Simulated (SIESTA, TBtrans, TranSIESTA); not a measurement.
# Ti chain with one bond drawn out by 0.5 Å: electron transport, part 4 of 4

Aim: the current through Ti chain with one bond drawn out by 0.5 Å as the bias grows, with the potential solved under bias. The current runs along the third cell vector; the first and last atoms are layers of the leads.

SIESTA 5.4.2, TranSIESTA 5.4.2 and TBtrans 5.4.2; PBEsol, numerical atomic orbitals (SZP), PseudoDojo norm-conserving files converted to PSML; Green functions with half-infinite leads (the session's first sound run).

So far, transmission at the Fermi level: step 4 (T(E) at 0 V) 2.49; step 6 (bias 0.2 V) 2.48; step 8 (bias 0.4 V) 2.47; step 10 (bias 0.6 V) 2.43.

### 12. Transmission and current under bias, bias 0.8 V

This step: PBEsol, numerical atomic orbitals (SZP), PseudoDojo norm-conserving files converted to PSML; open system by non-equilibrium Green functions (TBtrans 5.4.2).

TBT.fdf reads:

```
TS.Voltage 0.8 eV
%block TBT.k
  1 0 0 0.0
  0 1 0 0.0
  0 0 1 0.0
%endblock TBT.k
%block TBT.Contour.line
  from -2.0125 eV to 2.0125 eV
  delta 0.025 eV
  method mid-rule
%endblock TBT.Contour.line
TBT.T.Bulk true
TBT.DOS.Gf true
TBT.T.Eig 3
TBT.Elecs.Eta 0.0001 eV
TBT.DOS.A true
TBT.Current.Orb true
%include DEV.fdf
```

Run with:

```console
$ OMP_NUM_THREADS=1 mpirun -n 2 tbtrans TBT.fdf > main.tbt0.8.out
```

What it wrote:

```text
[set-up: chosen lines alone; mixer, timer, moment and ruler lines and repeats of a warning are left out throughout]
                           *  WELCOME TO TBtrans  *
reinit: Reading from file TBT.fdf
reinit: System Label: DEV
tbt: Number of transport k-points = 1
tbt: Electronic temperature (reference)             =  300.0000 K
tbt: Voltage                                        =    0.8000 Volts
tbt:           >> Electrodes <<
tbt: >> Left
tbt:   Chemical shift                               =    0.400000 eV
tbt:   Electronic temperature                       =  300.000000 K
[...]
tbt:   Chemical shift                               =   -0.400000 eV
tbt:   Electronic temperature                       =  300.000000 K
tbt:   Electrode self-energy imaginary Eta          =  0.1000E-03 eV
ts:              >> TBtrans contour <<
 Left principal cell is perfect!
 Right principal cell is perfect!
Region (4): [A]-device
  [ 5 -- 8 ]
  [ 1 -- 4 ]
  [ 5 -- 7 ]
  [ 9 -- 12 ]
  [ 6 -- 8 ]
Region (3): [TRI] device region
tbt: [memory] sum of electrode and sparse: 547.516 kB
tbt: Estimated file size of DEV.TBT.nc: 1.528 MB
[...]
Currents (ensure entire Fermi function window):
Left -> Right, V [V] / I [A]: 0.800000     V / 0.633277E-04 A
Left -> Right, V [V] / P [W]: 0.800000     V / -.278062E-04 W
```

Run time: 2.1 s. Hardware: 2 MPI ranks of Arm Neoverse V1, shared host; peak memory 0.2 GiB.

One spin; bias 0.8 V. The transmission by energy, zero at the mean Fermi level:

| energy (eV) | transmission |
| --- | --- |
| -2.000 | 0.950 |
| -1.900 | 0.952 |
| -1.800 | 0.954 |
| -1.700 | 0.956 |
| -1.600 | 0.958 |
| -1.500 | 0.960 |
| -1.400 | 0.963 |
| -1.300 | 0.969 |
| -1.200 | 0.974 |
| -1.100 | 0.977 |
| -1.000 | 0.979 |
| -0.900 | 0.981 |
| -0.825 | 1.87 |
| -0.800 | 1.64 |
| -0.700 | 1.64 |
| -0.600 | 1.69 |
| -0.500 | 2.12 |
| -0.400 | 2.31 |
| -0.300 | 2.33 |
| -0.200 | 2.34 |
| -0.100 | 2.36 |
| 0.000 | 2.37 |
| 0.025 | 2.37 |
| 0.100 | 2.31 |
| 0.200 | 1.48 |
| 0.300 | 1.45 |
| 0.400 | 1.42 |
| 0.500 | 1.47 |
| 0.600 | 1.46 |
| 0.700 | 1.45 |
| 0.800 | 1.43 |
| 0.900 | 1.37 |
| 1.000 | 1.34 |
| 1.100 | 1.33 |
| 1.200 | 1.33 |
| 1.300 | 1.32 |
| 1.400 | 1.31 |
| 1.500 | 1.31 |
| 1.600 | 1.30 |
| 1.700 | 1.29 |
| 1.800 | 1.29 |
| 1.900 | 1.28 |
| 2.000 | 1.27 |

The current is 127 μA for both spins, so I/V is 2.04 G0. TBtrans prints one spin, half of that. By hand: Landauer's sum over the window from -0.4 to 0.4 eV: T at five even points is 2.31, 2.34, 2.37, 1.48, 1.42, Simpson's rule gives a mean of 1.98, and I ≈ 77.48 µS × 1.98 × 0.8 V = 123 μA, with sharp Fermi edges.

### 13. Self-consistent junction under bias, bias 1 V

This step: PBEsol, numerical atomic orbitals (SZP), PseudoDojo norm-conserving files converted to PSML; open system by non-equilibrium Green functions (TranSIESTA 5.4.2).

The bias moves on to 1 V from the last converged density.

DEV.fdf reads:

```
SystemLabel DEV
NumberOfAtoms 12
NumberOfSpecies 1
%block ChemicalSpeciesLabel
  1 22 Ti
%endblock ChemicalSpeciesLabel
LatticeConstant 1.0 Ang
%block LatticeVectors
  9.000000 0.000000 0.000000
  0.000000 9.000000 0.000000
  0.000000 0.000000 28.100000
%endblock LatticeVectors
AtomicCoordinatesFormat Ang
%block AtomicCoordinatesAndAtomicSpecies
  4.500000 4.500000 1.150000 1
  4.500000 4.500000 3.450000 1
  4.500000 4.500000 5.750000 1
  4.500000 4.500000 8.050000 1
  4.500000 4.500000 10.350000 1
  4.500000 4.500000 12.650000 1
  4.500000 4.500000 15.450000 1
  4.500000 4.500000 17.750000 1
  4.500000 4.500000 20.050000 1
  4.500000 4.500000 22.350000 1
  4.500000 4.500000 24.650000 1
  4.500000 4.500000 26.950000 1
%endblock AtomicCoordinatesAndAtomicSpecies
XC.Functional GGA
XC.Authors PBEsol
PAO.BasisSize SZP
PAO.EnergyShift 0.01 Ry
PAO.SplitNorm 0.15
Mesh.Cutoff 300 Ry
ElectronicTemperature 300 K
Spin non-polarized
MaxSCFIterations 120
SCF.MustConverge true
SCF.DM.Tolerance 0.002
SCF.H.Tolerance 0.03 eV
TS.SCF.DM.Tolerance 0.0001
TS.SCF.H.Tolerance 3.675e-04 Ry
SCF.Mixer.Method Pulay
SCF.Mixer.Weight 0.1
SCF.Mixer.History 4
WriteMullikenPop 1
%block kgrid.MonkhorstPack
  1 0 0 0.0
  0 1 0 0.0
  0 0 6 0.0
%endblock kgrid.MonkhorstPack
%block TS.Elecs
  Left
  Right
%endblock TS.Elecs
%block TS.Elec.Left
  HS ELEC.TSHS
  DM-init bulk
  chemical-potential Left
  semi-inf-direction -A3
  electrode-position 1
  bulk true
  Eta 0.0001 eV
  Out-of-core true
  tbt.Out-of-core false
%endblock TS.Elec.Left
%block TS.Elec.Right
  HS ELEC.TSHS
  DM-init bulk
  chemical-potential Right
  semi-inf-direction +A3
  electrode-position end -1
  bulk true
  Eta 0.0001 eV
  Out-of-core true
  tbt.Out-of-core false
%endblock TS.Elec.Right
%block TS.ChemPots
  Left
  Right
%endblock TS.ChemPots
%block TS.ChemPot.Left
  mu V/2
  contour.eq
    begin
      C-Left
      T-Left
    end
%endblock TS.ChemPot.Left
%block TS.Contour.C-Left
  part circle
  from -80.0 eV + V/2 to -10 kT + V/2
  points 40
  method g-legendre
%endblock TS.Contour.C-Left
%block TS.Contour.T-Left
  part tail
  from prev to inf
  points 10
  method g-fermi
%endblock TS.Contour.T-Left
%block TS.ChemPot.Right
  mu -V/2
  contour.eq
    begin
      C-Right
      T-Right
    end
%endblock TS.ChemPot.Right
%block TS.Contour.C-Right
  part circle
  from -80.0 eV - V/2 to -10 kT - V/2
  points 40
  method g-legendre
%endblock TS.Contour.C-Right
%block TS.Contour.T-Right
  part tail
  from prev to inf
  points 10
  method g-fermi
%endblock TS.Contour.T-Right
TS.Elecs.Neglect.Principal true
TS.Contours.Eq.Pole 2.5 eV
%block TS.Contours.nEq
  neq
%endblock TS.Contours.nEq
%block TS.Contour.nEq.neq
  part line
  from -|V|/2 - 5 kT to |V|/2 + 5 kT
  delta 0.02 eV
  method mid-rule
%endblock TS.Contour.nEq.neq
SaveElectrostaticPotential true
DM.UseSaveDM true
SolutionMethod transiesta
TS.Voltage 1.0 eV
TS.SCF.dQ.Converge false
TS.Contours.nEq.Eta 0.005 eV
```

Run with:

```console
$ OMP_NUM_THREADS=1 mpirun -n 2 siesta DEV.fdf > main.scf1.out
```

What it wrote:

```text
[...]
initatomlists: Number of atoms, orbitals, and projectors:     12   156   216
siesta: k-grid: Number of k-points = 4
ts: Voltage                                         =    1.0000 Volts
Attempting to read DM, EDM from TSDE file... Succeeded...
InitMesh: MESH = 96 x 96 x 300 = 2764800
[...]
iscf     Eharris(eV)        E_KS(eV)     FreeEng(eV)     dDmax    Ef(eV) dHmax(eV)
[...]
ts-scf:   20   -24618.563074   -24618.542618   -24618.542618  0.000454 -2.482441  0.010028
ts-q:    47.278    47.146     0.805    47.146     0.846  0.753E-01
[...]
ts-q:    47.278    47.146     0.805    47.146     0.846  0.748E-01
ts-scf:   23   -24618.530071   -24618.530439   -24618.530439  0.000045 -2.482441  0.001889
[...]
SCF Convergence by DM+H criterion
max |DM_out - DM_in|         :     0.0000449400
max |H_out - H_in|      (eV) :     0.0018892834
     Q(TS) - Q(dev)          :     0.0748320142
SCF cycle converged after 23 iterations
Total charge                  [Q]  :    144.07483
Excess charge                [dQ]  :  7.48320E-02
siesta:         Total =  -19292.509948
siesta:         Fermi =      -2.482441
dhscf: Vacuum level (max, mean) =    0.250070   -0.069616 eV
Job completed
```

Wall time 42 s (2 MPI ranks); peak memory 0.73 GiB.

Electrostatic, mean over the points within 1.5 Å of the atoms' projections. Table of potential energy less that at 0 V, bias 1 V by z:

```
z (Å)  potential energy less that at 0 V, bias 1 V (eV)
    0                                             0.499
    1                                             0.473
    2                                             0.454
    3                                             0.442
    4                                             0.438
    5                                             0.443
    6                                             0.459
    7                                             0.490
    8                                             0.514
    9                                             0.559
   10                                             0.219
   11                                             0.186
   12                                             0.286
   13                                             0.226
   14                                             0.176
   15                                            -0.124
   16                                            -0.112
   17                                            0.0103
   18                                           -0.0444
   19                                            -0.331
   20                                            -0.586
   21                                            -0.467
   22                                            -0.342
   23                                            -0.327
   24                                            -0.353
   25                                            -0.392
   26                                            -0.432
   27                                            -0.469
   28                                            -0.502
```

The open region is not held to a fixed charge; it ends 0.075 electron over neutrality, which can shift levels. Over a third of the bias falls in the electrode layers or within 2 Å of them; a longer scattering region was not tried.

### 14. Comparing the runs

The runs compared:

| bias (V) | excess charge of the open region (e) |
| --- | --- |
| 0.2 | -0.00546 |
| 0.4 | -7.27e-4 |
| 0.6 | 0.0377 |
| 0.8 | 0.0646 |
| 1 | 0.0748 |

The potential energy less that at 0 V (0.2) oscillates, so the rows of the table below give means over windows of 2.81 Å about each position, cut where the curve ends. Its maxima inside the range that stand out by 2 % of the span (Å: eV): 8.8: 0.121, 11.6: 0.0542, 13.6: 0.0362, 16.7: -0.0137, 18.3: -0.0644, 23.1: -0.0939. Its minima: 10.4: -0.0426, 12.6: -0.0726, 15.5: -0.103, 17.8: -0.0760, 20.6: -0.104.

The runs together. Potential energy less that at 0 V against z; means over each step:

```
z (Å)  0.2 (eV)  0.4 (eV)  0.6 (eV)  0.8 (eV)   1 (eV)
 1.41    0.0987     0.196     0.280     0.370    0.467
 4.21    0.0990     0.195     0.265     0.345    0.441
 7.02     0.107     0.211     0.299     0.388    0.490
 9.83    0.0481     0.112     0.186     0.275    0.333
12.64    0.0133    0.0407     0.107     0.189    0.225
15.45   -0.0388   -0.0783   -0.0871   -0.0630  -0.0690
18.27   -0.0683    -0.134   -0.0679   -0.0638   -0.143
21.07    -0.101    -0.200    -0.237    -0.344   -0.454
23.88   -0.0947    -0.186    -0.210    -0.267   -0.354
26.69   -0.0986    -0.196    -0.273    -0.359   -0.455
```

### 15. Transmission and current under bias, bias 1 V

This step: PBEsol, numerical atomic orbitals (SZP), PseudoDojo norm-conserving files converted to PSML; open system by non-equilibrium Green functions (TBtrans 5.4.2).

Changes to TBT.fdf since step 12:

```diff
@@ -1,2 +1,2 @@
-TS.Voltage 0.8 eV
+TS.Voltage 1.0 eV
 %block TBT.k
```

Run with:

```console
$ OMP_NUM_THREADS=1 mpirun -n 2 tbtrans TBT.fdf > main.tbt1.out
```

What it wrote:

```text
[set-up: chosen lines alone; mixer, timer, moment and ruler lines and repeats of a warning are left out throughout]
                           *  WELCOME TO TBtrans  *
reinit: Reading from file TBT.fdf
reinit: System Label: DEV
tbt: Number of transport k-points = 1
tbt: Electronic temperature (reference)             =  300.0000 K
tbt: Voltage                                        =    1.0000 Volts
tbt:           >> Electrodes <<
tbt: >> Left
tbt:   Chemical shift                               =    0.500000 eV
tbt:   Electronic temperature                       =  300.000000 K
[...]
tbt:   Chemical shift                               =   -0.500000 eV
tbt:   Electronic temperature                       =  300.000000 K
tbt:   Electrode self-energy imaginary Eta          =  0.1000E-03 eV
ts:              >> TBtrans contour <<
 Left principal cell is perfect!
 Right principal cell is perfect!
Region (4): [A]-device
  [ 5 -- 8 ]
  [ 1 -- 4 ]
  [ 5 -- 7 ]
  [ 9 -- 12 ]
  [ 6 -- 8 ]
Region (3): [TRI] device region
tbt: [memory] sum of electrode and sparse: 547.516 kB
tbt: Estimated file size of DEV.TBT.nc: 1.528 MB
[...]
Currents (ensure entire Fermi function window):
Left -> Right, V [V] / I [A]:  1.00000     V / 0.702503E-04 A
Left -> Right, V [V] / P [W]:  1.00000     V / -.384741E-04 W
```

The job ended after 2.1 s (2 MPI ranks; peak memory 0.2 GiB).

One spin; bias 1 V. The transmission by energy, zero at the mean Fermi level:

| energy (eV) | transmission |
| --- | --- |
| -2.000 | 0.944 |
| -1.800 | 0.955 |
| -1.600 | 0.961 |
| -1.400 | 0.969 |
| -1.200 | 0.976 |
| -1.000 | 0.978 |
| -0.800 | 0.982 |
| -0.600 | 1.61 |
| -0.400 | 2.41 |
| -0.200 | 2.26 |
| 0.000 | 2.17 |
| 0.200 | 1.42 |
| 0.400 | 1.38 |
| 0.600 | 1.40 |
| 0.800 | 1.37 |
| 1.000 | 1.33 |
| 1.200 | 1.32 |
| 1.400 | 1.32 |
| 1.600 | 1.32 |
| 1.800 | 1.31 |
| 2.000 | 1.29 |

The current is 141 μA for both spins, so I/V is 1.81 G0. TBtrans prints one spin, half of that.

### 16. Side by side

The runs compared:

| bias (V) | current (A, both spins) |
| --- | --- |
| 0.2 | 3.88e-5 |
| 0.4 | 7.65e-5 |
| 0.6 | 1.08e-4 |
| 0.8 | 1.27e-4 |
| 1 | 1.41e-4 |

The runs together. Transmission against energy, zero at the mean Fermi level:

| energy (eV) | 0.2 | 0.4 | 0.6 | 0.8 | 1 |
| --- | --- | --- | --- | --- | --- |
| -2.000 | 0.984 | 0.982 | 0.968 | 0.950 | 0.944 |
| -1.800 | 0.983 | 0.983 | 0.971 | 0.954 | 0.955 |
| -1.600 | 0.984 | 0.984 | 0.974 | 0.958 | 0.961 |
| -1.400 | 0.985 | 0.986 | 0.978 | 0.963 | 0.969 |
| -1.200 | 0.987 | 0.988 | 0.983 | 0.974 | 0.976 |
| -1.000 | 1.06 | 1.10 | 0.988 | 0.979 | 0.978 |
| -0.800 | 1.47 | 1.47 | 1.53 | 1.64 | 0.982 |
| -0.600 | 2.03 | 2.08 | 1.97 | 1.69 | 1.61 |
| -0.400 | 2.31 | 2.32 | 2.31 | 2.31 | 2.41 |
| -0.200 | 2.44 | 2.43 | 2.38 | 2.34 | 2.26 |
| 0.000 | 2.48 | 2.47 | 2.43 | 2.37 | 2.17 |
| 0.025 | 2.48 | 2.47 | 2.44 | 2.37 | 1.98 |
| 0.175 | 3.53 | 2.49 | 2.52 | 1.48 | 1.43 |
| 0.200 | 3.40 | 2.48 | 2.54 | 1.48 | 1.42 |
| 0.325 | 2.86 | 2.98 | 1.45 | 1.44 | 1.39 |
| 0.400 | 2.62 | 1.68 | 1.54 | 1.42 | 1.38 |
| 0.600 | 1.62 | 1.59 | 1.51 | 1.46 | 1.40 |
| 0.800 | 1.52 | 1.51 | 1.46 | 1.43 | 1.37 |
| 1.000 | 1.45 | 1.45 | 1.40 | 1.34 | 1.33 |
| 1.200 | 1.39 | 1.36 | 1.34 | 1.33 | 1.32 |
| 1.400 | 1.34 | 1.33 | 1.32 | 1.31 | 1.32 |
| 1.600 | 1.31 | 1.31 | 1.30 | 1.30 | 1.32 |
| 1.800 | 1.28 | 1.28 | 1.27 | 1.29 | 1.31 |
| 2.000 | 1.24 | 1.24 | 1.25 | 1.27 | 1.29 |

### 17. The I-V curve

This step: PBEsol, numerical atomic orbitals (SZP), PseudoDojo norm-conserving files converted to PSML; open system by non-equilibrium Green functions (SIESTA post-processed).

The currents of all voltages are gathered, beside the estimate that a fixed zero-bias T(E) would give.

The current through one cell, both spins by bias:

```csv
bias (V),self-consistent (μA),from the zero-bias transmission (μA)
0.000,0,0
0.200,38.8,48.3
0.400,76.5,101
0.600,108,150
0.800,127,193
1.000,141,230
```

### 18. Outcome

```yaml
conductance_first_run: 2.85 G₀
current_at_1_v_first_run: 141 μA
```

In words: The junction conducts 2.85 G0 at zero bias and carries 141 μA at 1 V. The junction passes 65 % of what the lead's channels allow (their thermal mean is 4.38). A band edge or a sharp feature lies within a few thermal energies of the Fermi level, so the conductance differs from T(E_F), and it and the thermopower move with small shifts of the levels. At 1 V the self-consistent current is 0.61 times what the zero-bias transmission gives. The geometry stands as built, unrelaxed; at zero bias the first case bears forces up to 1.4 eV/Å on atoms away from the electrode layers. No spin polarisation was allowed, although thin structures of Ti can carry moments. The leads are evenly spaced chains of single atoms, an idealisation: real ones can dimerise or buckle, and some carry moments.

[Logs are printed without paths, hosts, clocks, repeated set-up lines and the standing remarks that a program may print on its own settings, such as how far it seeks lower states.]

[Hosts, paths, dates, database ids (printed as entryN), source tags and the programs' standing remarks are cut or masked in the printed files.]

[The hand estimate by Mott's formula is printed only where it lies within 25 % of the full integral.]
